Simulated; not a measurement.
# Band gap of WSSe/WSSe (bilayer of trigonal-prismatic sheets) from density functionals to GW, part 2 of 2

Aim: the gap of WSSe/WSSe (bilayer of trigonal-prismatic sheets) at several levels of theory on one structure, with the time that each takes.

Density functionals, hybrids and G0W0, plane waves, PAW. Known limits of the many-body steps: finite bands, screening cutoff and k mesh; no spin-orbit coupling in G0W0.

So far. Step 2 (PBE on the 9×9×1 mesh): Over mesh and path the gap is 1.094 eV, from k = (0.333, 0.333, 0.000) to k = (0.167, 0.167, 0.000). The least direct gap found is 1.144 eV, at k = (0.333, 0.333, 0.000). On the 9×9×1 mesh alone the same run gives 1.144 eV, so that mesh misses an edge of PBE: 1.144 − 1.094 = +0.050 eV. The program's warnings for this run: xc potential rough in thin density.

## 4. HSE06 on the 6×6×1 mesh

HSE06 mixes in a quarter of exact exchange at short range.

This step: DFT, HSE06, plane waves, PAW; PAW set soft_1.

input.yaml

```yaml
crystal:
  lattice:
    - [3.218727622, 0.0, 0.0]
    - [-1.609363811, 2.7874998886, 0.0]
    - [0.0, 0.0, 43.4]
  atoms:
    - { symbol: W, position: [0.3333333333, 0.6666666667, 0.4232864037] }
    - { symbol: S, position: [0.6666666667, 0.3333333333, 0.4587960503] }
    - { symbol: Se, position: [0.6666666667, 0.3333333333, 0.3836754052] }
    - { symbol: W, position: [0.3333333333, 0.6666666667, 0.5807617583] }
    - { symbol: S, position: [0.6666666667, 0.3333333333, 0.6163245948] }
    - { symbol: Se, position: [0.6666666667, 0.3333333333, 0.541170119] }
  periodic: [true, true, false]
kpoints:
  mp_grid: { grid: [6, 6, 1] }
  band_path:
    path:
      - [0.0, 0.0, 0.0]
      - [0.5, 0.0, 0.0]
      - [0.3333333333, 0.3333333333, 0.0]
      - [0.1666666667, 0.1666666667, 0.0]
    npoints: 1
hamiltonian:
  xc: hse06
  pseudopotentials: { kind: paw, paw: { folder: soft_1 } }
scf:
  occupations: { method: fixed }
  n_extra_bands: 6
output:
  eigenvalues: true
```

On the command line:

```
> dft run input.yaml --threads 4 --pin off --max-ram 17510MiB --backend cpu --events-out ev --progress --plain --runs-dir out
```

Numbers of over 12 decimals in the logs are rounded to 6 here.

What it wrote:

```text
[...]
davidson cushion auto → on  (no smearing: the cushion is to keep the highest requested band from converging to the state above it; pin scf.eigensolver.cushion to override)
Crystal: 6 atoms, lattice volume = 389.394 Å³
Basis set: ecut = 420 eV, 7717 PW (Γ)
Bands: 42, of which v1, the nominal top of the filled ones, is band 36 counted from 1 (35 counted from 0)
Symmetry: 6 space group operations
[...]
k-points: 7 of 36 (time reversal used)
[...]
k-point 0: bands = [... 32 lower, -6.8121, -6.8121, -6.2732, -5.5185, -2.4725, -2.4725, -2.2514, -2.2514, ... 2 higher]
  k-point 1: bands = [... 32 lower, -7.2967, -7.1779, -6.5209, -5.9022, -3.3591, -2.7716, -2.7414, -2.3712, ... 2 higher]
  k-point 2: bands = [... 32 lower, -7.6331, -7.4041, -6.9140, -6.7867, -3.2796, -3.0157, -2.5470, -2.2946, ... 2 higher]
  k-point 6: bands = [... 32 lower, -8.9787, -8.1465, -6.1549, -5.4342, -3.8353, -3.1110, -2.4232, -1.6266, ... 2 higher]
  the weakly bound empty levels are not read free of the cell's end (exact_exchange)
[key lines of the parts left out:]
Free energy (F): -33524.051111 eV
Fermi energy:    -5.434162 eV
```

Elapsed: 2.5 min, on 4 threads of Arm Neoverse V1, shared host; peak memory 6.2 GiB; 9.4 min of CPU time.

Numbers from this step:

| Quantity | Value |
| --- | --- |
| gap | 1.599 eV |
| valence top at | K |
| conduction bottom at | K |
| least direct gap | 1.599 eV |
| ionisation potential (top face) | 6.170 eV |
| electron affinity (top face) | 4.571 eV |
| exact-exchange fraction | 0.25 |

Over mesh and listed points the gap is 1.599 eV, direct, at k = (0.333, 0.333, 0.000). HSE06 against PBE: 1.599 − 1.094 = +0.505 eV. The runs also differ in mesh (9×9×1 and 6×6×1), and the conduction bottom lies at another k point, so how much of this comes from the functional alone is not known. The program's warnings for this run: metallic iterate.

## 5. G0W0@PBE, 6×6×1 mesh, 574 empty bands, screening to 75 eV, PAW set soft_1 files

G0W0 replaces the xc potential by a self-energy built once from the orbitals of the start. Levels are corrected in the window of bands that the input names, at points of the mesh.

This step: G0W0 on PBE, plane waves, PAW; PAW set soft_1.

input.yaml: that of step 4 with these lines changed.

```diff
@@ -15,11 +15,4 @@
   mp_grid: { grid: [6, 6, 1] }
-  band_path:
-    path:
-      - [0.0, 0.0, 0.0]
-      - [0.5, 0.0, 0.0]
-      - [0.3333333333, 0.3333333333, 0.0]
-      - [0.1666666667, 0.1666666667, 0.0]
-    npoints: 1
 hamiltonian:
-  xc: hse06
+  xc: pbe
   pseudopotentials: { kind: paw, paw: { folder: soft_1 } }
@@ -27,4 +20,8 @@
   occupations: { method: fixed }
-  n_extra_bands: 6
-output:
-  eigenvalues: true
+  convergence: { dr2_threshold: 1.0e-10 }
+gw:
+  n_empty_bands: 574
+  ecut_chi: 75.0
+  qp_bands: [v2, c2]
+  qp_kpoints: band_edges
+  screening: { model: contour_deformation }
```

What it wrote:

```text
[...]
Crystal: 6 atoms, lattice volume = 389.394 Å³
Basis set: ecut = 420 eV, 7717 PW (Γ)
Bands: 44, of which v1, the nominal top of the filled ones, is band 36 counted from 1 (35 counted from 0)
Symmetry: 6 space group operations
[...]
k-points: 7 of 36 (time reversal used)
[...]
4    38     -3.2851   -13.3264    -3.6092   -17.3801  0.7481    -2.8360    -2.8406  root *
[...]
6    35     -5.7316   -18.6284     0.5973   -17.8976  0.7418    -5.8654    -5.8651  root
     6    36     -5.0574   -18.6150     0.5905   -17.8932  0.7414    -5.1890    -5.1887  root
     6    37     -3.9093   -15.6333    -3.6486   -19.8030  0.7390    -3.3819    -3.3882  root
     6    38     -3.2311   -15.6364    -3.6478   -19.8097  0.7381    -2.6993    -2.7057  root
[key lines of the parts left out:]
SCF converged after 19 iterations
Free energy (F): -33518.179307 eV
Fermi energy:    -5.057425 eV
```

Run time: 13 min. Hardware: 4 threads; peak memory 7.4 GiB.

This step gave:

* bands summed: 610
* plane waves in the screening matrix: 553
* G0W0 gap over the corrected points: 1.649 eV
* k of the valence top: 0.3333, 0.3333, 0
* k of the conduction bottom: 0.1667, 0.1667, 0
* starting gap on the mesh: 1.098 eV
* Z at the valence top: 0.7414
* Z at the conduction bottom: 0.7493
* least direct G0W0 gap over the corrected points: 1.800 eV

Over all 7 irreducible mesh points the G0W0 gap is 1.649 eV, from k = (0.333, 0.333, 0.000) to k = (0.167, 0.167, 0.000). The PBE gap of this run on the mesh is 1.098 eV. The two states that bound the G0W0 gap lie that far apart at the start, so the correction of the gap is 1.649 − 1.098 = +0.551 eV. The program's warnings for this run: eigensolver not converged.

## 6. The ladder

Each gap is the least one over the points named; times are wall times on shared hosts, not benchmarks. A G0W0 time includes the run's own self-consistent start. Runs with listed points see these and the mesh alone, so an edge that moves elsewhere is missed. Rows marked * are further runs, not shown as steps, whose inputs differ from the G0W0 step on the same start in the columns given; solver thresholds can differ too.

```tsv
level	mesh	files, cutoff	bands summed, screening	points	gap (eV)	valence top	conduction bottom	least direct gap (eV)	time
PBE	9×9×1	soft_1 PAW, 420 eV	-	mesh and path	1.094	(0.333, 0.333, 0.000)	(0.167, 0.167, 0.000)	1.144	16 s
PBE+SOC	9×9×1	soft_1 PAW, 420 eV	-	mesh and listed points	0.767	(0.333, 0.333, 0.000)	(0.167, 0.167, 0.000)	0.874	79 s
HSE06	6×6×1	soft_1 PAW, 420 eV	-	mesh and listed points	1.599	(0.333, 0.333, 0.000)	(0.333, 0.333, 0.000)	1.599	2.5 min
G0W0@PBE*	6×6×1	soft_1 PAW, 420 eV	268, 41 eV	all 7 irreducible mesh points	1.616	(0.333, 0.333, 0.000)	(0.167, 0.167, 0.000)	1.823	2.1 min
G0W0@PBE	6×6×1	soft_1 PAW, 420 eV	610, 75 eV	all 7 irreducible mesh points	1.649	(0.333, 0.333, 0.000)	(0.167, 0.167, 0.000)	1.800	13 min
```

## 7. Outcome

* PBE, over mesh and path: 1.094 eV
* PBE+SOC, over mesh and listed points: 0.767 eV
* HSE06, over mesh and listed points: 1.599 eV
* G0W0@PBE (610 bands, 6×6×1), over all 7 irreducible mesh points: 1.649 eV
* known limits: finite bands, screening cutoff and k mesh; no spin-orbit coupling in G0W0

In words: The rows run from 0.767 eV (PBE+SOC) to 1.649 eV (G0W0@PBE (610 bands, 6×6×1)). They differ in mesh, bands and screening cutoff of G0W0 and the points over which the gap was sought as well as in level, so only pairs that share these are like for like. PBE+SOC against PBE: 0.767 − 1.094 = −0.327 eV, with the same mesh, set of files (read in its fully relativistic form for the spin-orbit run) and cutoff, and both edges at the same k points. The spin-orbit run sees mesh and listed points alone, so its gap is an upper bound: the coupling can move an edge off these points, the more so as this crystal has no centre of inversion, and the change over the zone, its sign included where it is small, is not known. G0W0@PBE (610 bands, 6×6×1) moves the gap of its own start on the mesh by 1.649 − 1.098 = +0.551 eV, between the same two levels. Both edges that PBE shows over mesh and path lie at k points where levels were corrected. Levels at other points were not corrected, so a lower G0W0 gap elsewhere in the zone is not ruled out. What spin-orbit coupling does to the G0W0 levels was not computed, so no sum with the G0W0 gap is formed. For G0W0@PBE: from 268 bands and 41 eV to 610 bands and 75 eV the gap moves by 1.649 − 1.616 = +0.033 eV; bands and screening cutoff rise together, so their parts are not told apart. Two runs can't test a law of convergence, so the limit is not known. For G0W0@PBE (610 bands, 6×6×1): the program's warnings for this run: eigensolver not converged. The G0W0 runs are scalar-relativistic. No pair of G0W0 runs that differ in the mesh alone is shown (6×6×1 is a supercell whose nearest images lie 19 Å apart), so the error from the mesh is not known here. G0W0 is shown with one set of atomic data (soft_1 PAW), so the error from the files is not known here.

[Paths, hosts, dates, memory and timing lines, banners, echoed tables and standing remarks are left out of the program output.]

[Logs are printed without paths, hosts, clocks, repeated set-up lines and the standing remarks that a program may print on its own settings, such as how far it seeks lower states.]

[Runs of the session that timed out or met a known fault of the program may be left out.]

[Cells called generated may have been cut or substituted from an entry of the Crystallography Open Database or the Materials Project.]

[Hosts, paths, dates, database ids (printed as entryN), source tags and the programs' standing remarks are cut or masked in the printed files.]
